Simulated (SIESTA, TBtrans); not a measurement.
# 17 atomic layers of Ge(001), Ge-terminated, between Pt(100) leads (relaxed at zero bias, lead layers held): electron transport, part 2 of 3

Which level of theory is enough for the transmission of 17 atomic layers of Ge(001), Ge-terminated, between Pt(100) leads (relaxed at zero bias, lead layers held)? The current runs along the third cell vector; the first and last atoms are layers of the leads.

SIESTA 5.4.2 and TBtrans 5.4.2; PBE, numerical atomic orbitals (DZP), PseudoDojo norm-conserving files converted to PSML; other levels are named step by step (the session's first sound run).

So far. Step 2 (Relaxation with the leads held): The path lists 6 of the run's 7 geometries; the energy of the last one is missing from the table. From the first geometry to the last the energy changes by -0.421 eV. Step 3 (The electrode): SIESTA lists orbital radii in bohr. The longest on the lead's atoms, 6.39 bohr, is 3.38 Å, so two such orbitals overlap up to 6.77 Å; the nearest atoms of layers two apart are 10.12 Å apart.

### Step 4. Self-consistent junction, 0 V, case PBE, DZP, periodic

This step: PBE, numerical atomic orbitals (DZP), PseudoDojo norm-conserving files converted to PSML; periodic run of the junction (SIESTA 5.4.2).

System of this step: 17 atomic layers of Ge(001), Ge-terminated, between Pt(100) leads as built, then relaxed. The cell holds 43 atoms: 26 Pt and 17 Ge. Cell: a = 3.970 Å, b = 3.970 Å, c = 50.865 Å, α = 90.0°, β = 90.0°, γ = 90.0°. Regions: left electrode layer, 8 atoms (8 Pt); scattering region, 27 atoms (10 Pt and 17 Ge); right electrode layer, 8 atoms (8 Pt). The structure's axis is c.

The junction runs as a periodic cell, and its Hamiltonian is saved for the transmission.

Input file DEV.fdf:

```
SystemLabel DEV
NumberOfAtoms 43
NumberOfSpecies 2
%block ChemicalSpeciesLabel
  1 78 Pt
  2 32 Ge
%endblock ChemicalSpeciesLabel
LatticeConstant 1.0 Ang
%block LatticeVectors
  3.970000 0.000000 0.000000
  0.000000 3.970000 0.000000
  0.000000 0.000000 50.865080
%endblock LatticeVectors
AtomicCoordinatesFormat Ang
%block AtomicCoordinatesAndAtomicSpecies
  0.000000 0.000000 0.992500 1
  1.985000 1.985000 0.992500 1
  1.985000 0.000000 2.977500 1
  0.000000 1.985000 2.977500 1
  0.000000 0.000000 4.962500 1
  1.985000 1.985000 4.962500 1
  1.985000 0.000000 6.947500 1
  0.000000 1.985000 6.947500 1
  0.000000 0.000000 8.922336 1
  1.985000 1.985000 8.908315 1
  1.985000 -0.000000 10.855694 1
  0.000000 1.985000 10.985864 1
  0.000000 -0.000000 12.520116 2
  1.985000 0.000000 14.163795 2
  1.985000 1.985000 15.622628 2
  0.000000 1.985000 17.107659 2
  0.000000 -0.000000 18.561516 2
  1.985000 -0.000000 20.030524 2
  1.985000 1.985000 21.495460 2
  0.000000 1.985000 22.966775 2
  -0.000000 0.000000 24.437186 2
  1.985000 0.000000 25.907816 2
  1.985000 1.985000 27.379705 2
  -0.000000 1.985000 28.844948 2
  0.000000 0.000000 30.314204 2
  1.985000 0.000000 31.768749 2
  1.985000 1.985000 33.253785 2
  -0.000000 1.985000 34.713266 2
  -0.000000 -0.000000 36.360703 2
  1.985000 -0.000000 37.895419 1
  0.000000 1.985000 38.027182 1
  0.000000 -0.000000 39.962916 1
  1.985000 1.985000 39.980642 1
  1.985000 0.000000 41.955523 1
  -0.000000 1.985000 41.936301 1
  0.000000 0.000000 43.917580 1
  1.985000 1.985000 43.917580 1
  1.985000 0.000000 45.902580 1
  0.000000 1.985000 45.902580 1
  0.000000 0.000000 47.887580 1
  1.985000 1.985000 47.887580 1
  1.985000 0.000000 49.872580 1
  0.000000 1.985000 49.872580 1
%endblock AtomicCoordinatesAndAtomicSpecies
XC.Functional GGA
XC.Authors PBE
PAO.BasisSize DZP
PAO.EnergyShift 0.01 Ry
PAO.SplitNorm 0.15
Mesh.Cutoff 300 Ry
ElectronicTemperature 300 K
Spin non-polarized
MaxSCFIterations 200
SCF.MustConverge true
SCF.DM.Tolerance 0.0001
SCF.H.Tolerance 0.001 eV
SCF.Mixer.Method Pulay
SCF.Mixer.Weight 0.05
SCF.Mixer.History 10
WriteMullikenPop 1
%block kgrid.MonkhorstPack
  8 0 0 0.0
  0 8 0 0.0
  0 0 2 0.0
%endblock kgrid.MonkhorstPack
%block TS.Elecs
  Left
  Right
%endblock TS.Elecs
%block TS.Elec.Left
  HS ELEC.TSHS
  DM-init bulk
  chemical-potential Left
  semi-inf-direction -A3
  electrode-position 1
  bulk true
  Eta 0.0001 eV
  Out-of-core false
  tbt.Out-of-core false
%endblock TS.Elec.Left
%block TS.Elec.Right
  HS ELEC.TSHS
  DM-init bulk
  chemical-potential Right
  semi-inf-direction +A3
  electrode-position end -1
  bulk true
  Eta 0.0001 eV
  Out-of-core false
  tbt.Out-of-core false
%endblock TS.Elec.Right
%block TS.ChemPots
  Left
  Right
%endblock TS.ChemPots
%block TS.ChemPot.Left
  mu V/2
  contour.eq
    begin
      C-Left
      T-Left
    end
%endblock TS.ChemPot.Left
%block TS.Contour.C-Left
  part circle
  from -120.0 eV + V/2 to -10 kT + V/2
  points 40
  method g-legendre
%endblock TS.Contour.C-Left
%block TS.Contour.T-Left
  part tail
  from prev to inf
  points 10
  method g-fermi
%endblock TS.Contour.T-Left
%block TS.ChemPot.Right
  mu -V/2
  contour.eq
    begin
      C-Right
      T-Right
    end
%endblock TS.ChemPot.Right
%block TS.Contour.C-Right
  part circle
  from -120.0 eV - V/2 to -10 kT - V/2
  points 40
  method g-legendre
%endblock TS.Contour.C-Right
%block TS.Contour.T-Right
  part tail
  from prev to inf
  points 10
  method g-fermi
%endblock TS.Contour.T-Right
TS.Elecs.Neglect.Principal true
TS.Contours.Eq.Pole 2.5 eV
%block TS.Contours.nEq
  neq
%endblock TS.Contours.nEq
%block TS.Contour.nEq.neq
  part line
  from -|V|/2 - 5 kT to |V|/2 + 5 kT
  delta 0.02 eV
  method mid-rule
%endblock TS.Contour.nEq.neq
Diag.ParallelOverK true
SaveElectrostaticPotential true
DM.UseSaveDM true
SolutionMethod diagon
TS.HS.Save true
```

The run is started by

```
$ OMP_NUM_THREADS=1 mpirun -n 4 siesta DEV.fdf > periodic.scf0.out
```

The log of the run:

```text
[set-up: chosen lines alone; mixer, timer, moment and ruler lines and repeats of a warning are left out throughout]
                           *  WELCOME TO SIESTA  *
reinit: Reading from file DEV.fdf
reinit: System Label: DEV
Semicore shell(s) with  8 electrons included in the valence for Pt
Semicore shell(s) with 10 electrons included in the valence for Ge
# WARNING: This information might be incomplete!
siesta: System type = bulk
initatomlists: Number of atoms, orbitals, and projectors:     43   800  1138
redata: Spin configuration                          = none
redata: Mesh Cutoff                                 =   300.0000 Ry
redata: Max. number of SCF Iter                     =      200
Total number of electrons:   706.000000
siesta: k-grid: Number of k-points = 77
Attempting to read DM from file... Failed...
InitMesh: MESH = 48 x 48 x 540 = 1244160
InitMesh: Mesh cutoff (required, used) =   300.000   311.494 Ry
[...]
iscf     Eharris(eV)        E_KS(eV)     FreeEng(eV)     dDmax    Ef(eV) dHmax(eV)
   scf:    1   -90290.261678  -119215.484797  -119215.571685  0.990776 -0.246629905.330870
   scf:    2  4361479.081169  1273675.160630  1273675.132224 78.297379 -5.911133**********
   scf:    3  -261260.640307  -129929.169603  -129929.234274 78.409550 -2.371204483.955942
   scf:    4  -130558.753494  -131135.604407  -131135.672431  0.560966 -2.290631410.994502
   scf:    5  -131831.457294  -132036.189693  -132036.269889  0.455604 -2.249119322.256712
   scf:    6  -133876.971463  -133526.318345  -133526.414610  0.374897 -2.084593 84.881598
   scf:    7  -133228.877756  -133529.674174  -133529.778782  0.279956 -1.951642 81.716977
   scf:    8  -133625.408286  -133604.911769  -133605.016851  0.086197 -2.000958 39.457449
   scf:    9  -133488.380953  -133600.345458  -133600.444258  0.133783 -2.142057 55.555009
   scf:   10  -132313.811121  -133272.775501  -133272.860744  0.302448 -1.987288171.700715
   scf:   11  -133636.272106  -133653.466386  -133653.567922  0.289825 -2.465622 18.096295
   scf:   12  -133656.650216  -133657.907866  -133658.011700  0.053794 -2.539050 16.670850
   scf:   13  -133643.613474  -133656.071854  -133656.182096  0.079335 -2.707614 19.339685
   scf:   14  -133621.251330  -133651.907023  -133652.015434  0.067836 -2.936076 28.902746
   scf:   15  -133661.031052  -133663.921099  -133664.031033  0.032065 -2.878742  3.697020
   scf:   16  -133663.880428  -133664.060568  -133664.170546  0.008398 -2.892993  2.001361
   scf:   17  -133664.022132  -133664.101658  -133664.212076  0.004219 -2.905481  1.353411
   scf:   18  -133664.100397  -133664.123718  -133664.234390  0.003869 -2.907477  0.824452
   scf:   19  -133664.135870  -133664.131840  -133664.242712  0.002564 -2.911701  0.512672
   scf:   20  -133664.135595  -133664.135003  -133664.246213  0.003890 -2.916387  0.294272
   scf:   21  -133664.138065  -133664.138327  -133664.249648  0.002255 -2.912208  0.252219
   scf:   22  -133664.139553  -133664.139897  -133664.251583  0.004076 -2.916314  0.190406
   scf:   23  -133664.140751  -133664.140446  -133664.252188  0.000722 -2.916028  0.077482
   scf:   24  -133664.140609  -133664.140574  -133664.252366  0.000710 -2.916007  0.045321
   scf:   25  -133664.140494  -133664.140575  -133664.252429  0.000716 -2.916768  0.064589
   scf:   26  -133664.140528  -133664.140612  -133664.252513  0.000509 -2.917323  0.031575
   scf:   27  -133664.140615  -133664.140625  -133664.252535  0.000110 -2.917353  0.014753
   scf:   28  -133664.140621  -133664.140628  -133664.252558  0.000190 -2.917336  0.014538
   scf:   29  -133664.140629  -133664.140631  -133664.252566  0.000073 -2.917248  0.013801
   scf:   30  -133664.140626  -133664.140629  -133664.252571  0.000055 -2.917239  0.009660
   scf:   31  -133664.140616  -133664.140624  -133664.252581  0.000183 -2.917012  0.012074
   scf:   32  -133664.140619  -133664.140623  -133664.252585  0.000118 -2.916849  0.005493
   scf:   33  -133664.140620  -133664.140622  -133664.252586  0.000053 -2.916806  0.003934
   scf:   34  -133664.140626  -133664.140624  -133664.252586  0.000053 -2.916790  0.004356
   scf:   35  -133664.140621  -133664.140623  -133664.252586  0.000052 -2.916752  0.001950
   scf:   36  -133664.140622  -133664.140622  -133664.252587  0.000023 -2.916735  0.000765
SCF Convergence by DM+H criterion
max |DM_out - DM_in|         :     0.0000230162
max |H_out - H_in|      (eV) :     0.0007649403
SCF cycle converged after 36 iterations
[...]
siesta: E_KS(eV) =          -133664.1406
[...]
Max    0.390123    constrained
[...]
siesta: Final energy (eV):
siesta:  Band Struct. =  -20815.455320
siesta:       Kinetic =   57413.188590
siesta:       Hartree =  322797.992343
siesta:         Edftu =       0.000000
siesta:       Eso     =       0.000000
siesta:    Ext. field =       0.000000
siesta:         Exch. =  -25355.727114
siesta:         Corr. =   -1552.034058
siesta:     Bulk bias =       0.000000
siesta:   Exch.-corr. =  -26907.761172
siesta:  Ion-electron = -705034.115331
siesta:       Ion-ion =  218066.554947
siesta:       Ekinion =       0.000000
siesta: D3 dispersion =       0.000000
siesta:         Total = -133664.140622
siesta:         Fermi =      -2.916735
[...]
WARNING: BASIS_ENTHALPY and BASIS_HARRIS_ENTHALPY files are deprecated. They will be removed in future releases.
[...]
Job completed
Job completed
```

Elapsed: 43 min, on 4 MPI ranks of Intel Xeon Platinum 8259CL at 2.50GHz (Skylake/Cascade Lake), shared host; peak memory 1.9 GiB.

This step gave:

```
free energy  : -133664.2526 eV
Fermi energy : -2.917 eV
orbitals     : 800
lead step    : -0.007027 eV
```

This run is periodic; the leads' self-energies come in only at the next step. Counted from each run's Fermi level, the end layer's on-site energies lie 0.0070 eV from those of the bulk electrode, a small step on average. The largest force on an atom between the electrode layers is 0.34 eV/Å.

### Step 5. T(E) at 0 V, case PBE, DZP, periodic

This step: PBE, numerical atomic orbitals (DZP), PseudoDojo norm-conserving files converted to PSML; Hamiltonian of the periodic cell between leads' self-energies (TBtrans 5.4.2).

With the Hamiltonian fixed, the transmission follows on an energy grid along the real axis; no further self-consistency is needed.

Input file TBT.fdf:

```
TS.Voltage 0 eV
TBT.HS DEV.TSHS
%block TBT.k
  14 0 0 0.0
  0 14 0 0.0
  0 0 1 0.0
%endblock TBT.k
%block TBT.Contour.line
  from -1.02 eV to 1.02 eV
  delta 0.04 eV
  method mid-rule
%endblock TBT.Contour.line
TBT.T.Bulk true
TBT.DOS.Gf true
TBT.T.Eig 0
TBT.Elecs.Eta 0.0001 eV
%include DEV.fdf
```

The run is started by

```
$ OMP_NUM_THREADS=1 mpirun -n 4 tbtrans TBT.fdf > periodic.tbt0.out
```

The log of the run:

```text
[set-up: chosen lines alone; mixer, timer, moment and ruler lines and repeats of a warning are left out throughout]
                           *  WELCOME TO TBtrans  *
reinit: Reading from file TBT.fdf
reinit: System Label: DEV
tbt: Number of transport k-points = 100
tbt: Electronic temperature (reference)             =  300.0000 K
tbt: No applied bias
tbt:           >> Electrodes <<
tbt: >> Left
tbt:   Chemical shift                               =    0.000000 eV
tbt:   Electronic temperature                       =  300.000000 K
tbt:   Electrode self-energy imaginary Eta          =  0.1000E-03 eV
tbt: >> Right
tbt:   Chemical shift                               =    0.000000 eV
tbt:   Electronic temperature                       =  300.000000 K
tbt:   Electrode self-energy imaginary Eta          =  0.1000E-03 eV
ts:              >> TBtrans contour <<
 Left principal cell is perfect!
 Right principal cell is perfect!
Region (27): [A]-device
  [ 9 -- 35 ]
  [ 1 -- 8 ]
  [ 9 -- 14 ]
  [ 36 -- 43 ]
  [ 29 -- 35 ]
Region (6): [TRI] device region
tbt: [memory] sum of electrode and sparse: 17.919 MB
tbt: Estimated file size of DEV.TBT.nc: 15.633 MB
[...]
Currents (ensure entire Fermi function window):
Left -> Right, V [V] / I [A]:  0.00000     V /  0.00000     A
Left -> Right, V [V] / P [W]:  0.00000     V /  0.00000     W
```

Elapsed: 9.5 min, on 4 MPI ranks; peak memory 0.28 GiB.

This step gave:

| Quantity | Value |
| --- | --- |
| transmission at the Fermi level | 0.06742 |
| open channels of the lead | 4.118 |
| conductance | 0.06609 G₀ |
| conductance per area | 3.25e13 S/m² |

One spin. The transmission by energy, zero at the Fermi level:

```csv
energy (eV),transmission
-1.000,0.241
-0.920,0.229
-0.880,0.208
-0.800,0.213
-0.760,0.238
-0.720,0.208
-0.640,0.168
-0.600,0.177
-0.520,0.124
-0.440,0.0715
-0.360,0.0707
-0.320,0.0583
-0.240,0.0683
-0.160,0.0649
-0.120,0.0772
-0.080,0.0786
-0.040,0.0612
0.000,0.0674
0.040,0.0688
0.120,0.0580
0.160,0.0556
0.240,0.0446
0.320,0.0328
0.360,0.0378
0.440,0.0458
0.520,0.0690
0.600,0.100
0.640,0.101
0.720,0.108
0.800,0.141
0.880,0.188
0.920,0.201
1.000,0.263
```

At the mean Fermi level; k in fractions of b1, b2. Transmission by k, the first 40 of 100 rows:

```csv
k1,k2,weight,t
-0.4286,0,0.0102,0.08524
-0.3571,0,0.0102,0.03779
-0.2857,0,0.0102,0.06543
-0.2143,0,0.0102,0.04029
-0.1429,0,0.0102,0.2613
-0.07143,0,0.0102,1.343
0,0,0.005102,1.054
0.5,0,0.005102,0.05444
-0.4286,0.07143,0.0102,0.03137
-0.3571,0.07143,0.0102,0.01108
-0.2857,0.07143,0.0102,0.04596
-0.2143,0.07143,0.0102,0.03768
-0.1429,0.07143,0.0102,0.2656
-0.07143,0.07143,0.0102,0.4016
0,0.07143,0.0102,1.284
0.07143,0.07143,0.0102,0.4016
0.1429,0.07143,0.0102,0.2656
0.2143,0.07143,0.0102,0.03768
0.2857,0.07143,0.0102,0.04596
0.3571,0.07143,0.0102,0.01108
0.4286,0.07143,0.0102,0.03137
0.5,0.07143,0.0102,0.00964
-0.4286,0.1429,0.0102,1.65e-4
-0.3571,0.1429,0.0102,5.06e-5
-0.2857,0.1429,0.0102,6.32e-4
-0.2143,0.1429,0.0102,0.01211
-0.1429,0.1429,0.0102,0.01419
-0.07143,0.1429,0.0102,0.2471
0,0.1429,0.0102,0.257
0.07143,0.1429,0.0102,0.2471
0.1429,0.1429,0.0102,0.01419
0.2143,0.1429,0.0102,0.01211
0.2857,0.1429,0.0102,6.32e-4
0.3571,0.1429,0.0102,5.06e-5
0.4286,0.1429,0.0102,1.65e-4
0.5,0.1429,0.0102,4.09e-5
-0.4286,0.2143,0.0102,8.79e-7
-0.3571,0.2143,0.0102,2.63e-6
-0.2857,0.2143,0.0102,9.97e-5
-0.2143,0.2143,0.0102,7.69e-4
```

Mulliken DOS an atom, one spin over height of the atomic layer and energy from the Fermi level.

Ten even steps from '0' (0.0 states/eV) to '9' (7.7 states/eV), each cell a mean:
```
0000000000000000000000
0000000000000000000000
0000000000000000000000
0000000000000000000000
0000000000000000000000
0000000000000001094221
0000000000000000010000
0000000000000000000000
0000000000000000000000
0000000000000000000001
1000000000000000000001
1000000000000000000011
1000000000000000000011
1000000000000000000011
1000000000000000000011
1000000000000000000010
1000000000000000000010
1000000000000000000010
1000000000000000000010
0000000000000000000000
0000000000000000000000
0000000000000000000000
```
Columns: height of the atomic layer (Å) from 8.92 to 41.9 (not evenly spaced); rows upwards: energy from the Fermi level (eV) from -1 to 1.

One spin. Table of open channels of the lead by energy, zero at the Fermi level:

```csv
energy (eV),open channels of the lead
-1.000,3.94
-0.960,3.92
-0.880,3.98
-0.840,3.83
-0.800,3.92
-0.720,4.00
-0.680,3.92
-0.640,4.12
-0.560,4.46
-0.520,4.26
-0.440,4.26
-0.400,4.26
-0.360,4.38
-0.280,4.67
-0.240,4.79
-0.200,5.02
-0.120,4.89
-0.080,4.75
-0.040,4.44
0.000,4.12
0.040,3.74
0.080,3.53
0.120,3.07
0.200,2.47
0.240,2.45
0.280,2.37
0.360,1.88
0.400,1.86
0.440,1.87
0.520,1.58
0.560,1.58
0.640,1.70
0.680,1.74
0.720,1.78
0.800,1.70
0.840,1.70
0.880,1.70
0.960,1.70
1.000,1.70
```

One spin; device region. The density of states, device by energy, zero at the Fermi level; read off at these points:

```csv
energy (eV),"density of states, device (states/eV)"
-1.000,8.65
-0.920,9.45
-0.880,10.0
-0.800,8.31
-0.720,8.08
-0.640,8.28
-0.600,10.0
-0.520,8.75
-0.440,8.01
-0.360,8.74
-0.320,9.07
-0.240,9.72
-0.200,12.3
-0.160,10.6
-0.120,9.48
-0.040,9.54
0.000,8.42
0.040,7.93
0.120,7.26
0.160,6.05
0.240,5.02
0.320,5.69
0.360,5.64
0.440,3.36
0.480,58.5
0.520,2.75
0.600,3.00
0.640,3.11
0.720,2.67
0.800,2.65
0.880,2.69
0.920,2.62
1.000,3.06
```

The conductance is 0.0661 G0. By hand: With G0 = 2e²/h = 77.48 µS, G = 0.0661 × 77.48 µS = 5.12 µS, a resistance of 195 kΩ a cell. Per area that is a resistance of 0.0308 Ω µm².

### Step 6. The junction at zero bias, case basis SZP

This step: PBE, numerical atomic orbitals (SZP), PseudoDojo norm-conserving files converted to PSML; periodic run of the junction (SIESTA 5.4.2).

Changed here: basis SZP. A smaller basis is cheaper as a rule and a larger one more complete; the conductance shows what that is worth. The electrode was run again at this level first.

Edit DEV.fdf of step 4 so:

```diff
@@ -61,3 +61,3 @@
 XC.Authors PBE
-PAO.BasisSize DZP
+PAO.BasisSize SZP
 PAO.EnergyShift 0.01 Ry
@@ -92,3 +92,3 @@
   Eta 0.0001 eV
-  Out-of-core false
+  Out-of-core true
   tbt.Out-of-core false
@@ -103,3 +103,3 @@
   Eta 0.0001 eV
-  Out-of-core false
+  Out-of-core true
   tbt.Out-of-core false
```

The run is started by

```
$ OMP_NUM_THREADS=1 mpirun -n 4 siesta DEV.fdf > szp.scf0.out
```

The log of the run:

```text
[...]
initatomlists: Number of atoms, orbitals, and projectors:     43   576  1138
siesta: k-grid: Number of k-points = 77
Attempting to read DM from file... Failed...
InitMesh: MESH = 48 x 48 x 540 = 1244160
[...]
iscf     Eharris(eV)        E_KS(eV)     FreeEng(eV)     dDmax    Ef(eV) dHmax(eV)
[...]
scf:   43  -133655.174414  -133655.174415  -133655.287203  0.000009 -3.000004  0.001186
   scf:   44  -133655.174414  -133655.174415  -133655.287203  0.000014 -3.000025  0.001720
   scf:   45  -133655.174409  -133655.174412  -133655.287203  0.000011 -3.000046  0.001135
   scf:   46  -133655.174411  -133655.174412  -133655.287203  0.000010 -3.000052  0.000667
[...]
SCF Convergence by DM+H criterion
max |DM_out - DM_in|         :     0.0000100399
max |H_out - H_in|      (eV) :     0.0006670719
SCF cycle converged after 46 iterations
siesta:         Total = -133655.174412
siesta:         Fermi =      -3.000052
Job completed
```

The job ended after 19 min (4 MPI ranks; peak memory 1.6 GiB).

This step gave:

```yaml
free_energy: -133655.2872 eV
fermi_energy: -3.000 eV
orbitals: 576
lead_step: -0.009861 eV
```

Counted from each run's Fermi level, the end layer's on-site energies lie 0.0099 eV from those of the bulk electrode, a small step on average. The largest force on an atom between the electrode layers is 0.43 eV/Å.

[end of part 2 of 3]

[Logs are printed without paths, hosts, clocks, repeated set-up lines and the standing remarks that a program may print on its own settings, such as how far it seeks lower states.]

[Hosts, paths, dates, database ids (printed as entryN), source tags and the programs' standing remarks are cut or masked in the printed files.]

[The hand estimate by Mott's formula is printed only where it lies within 25 % of the full integral.]
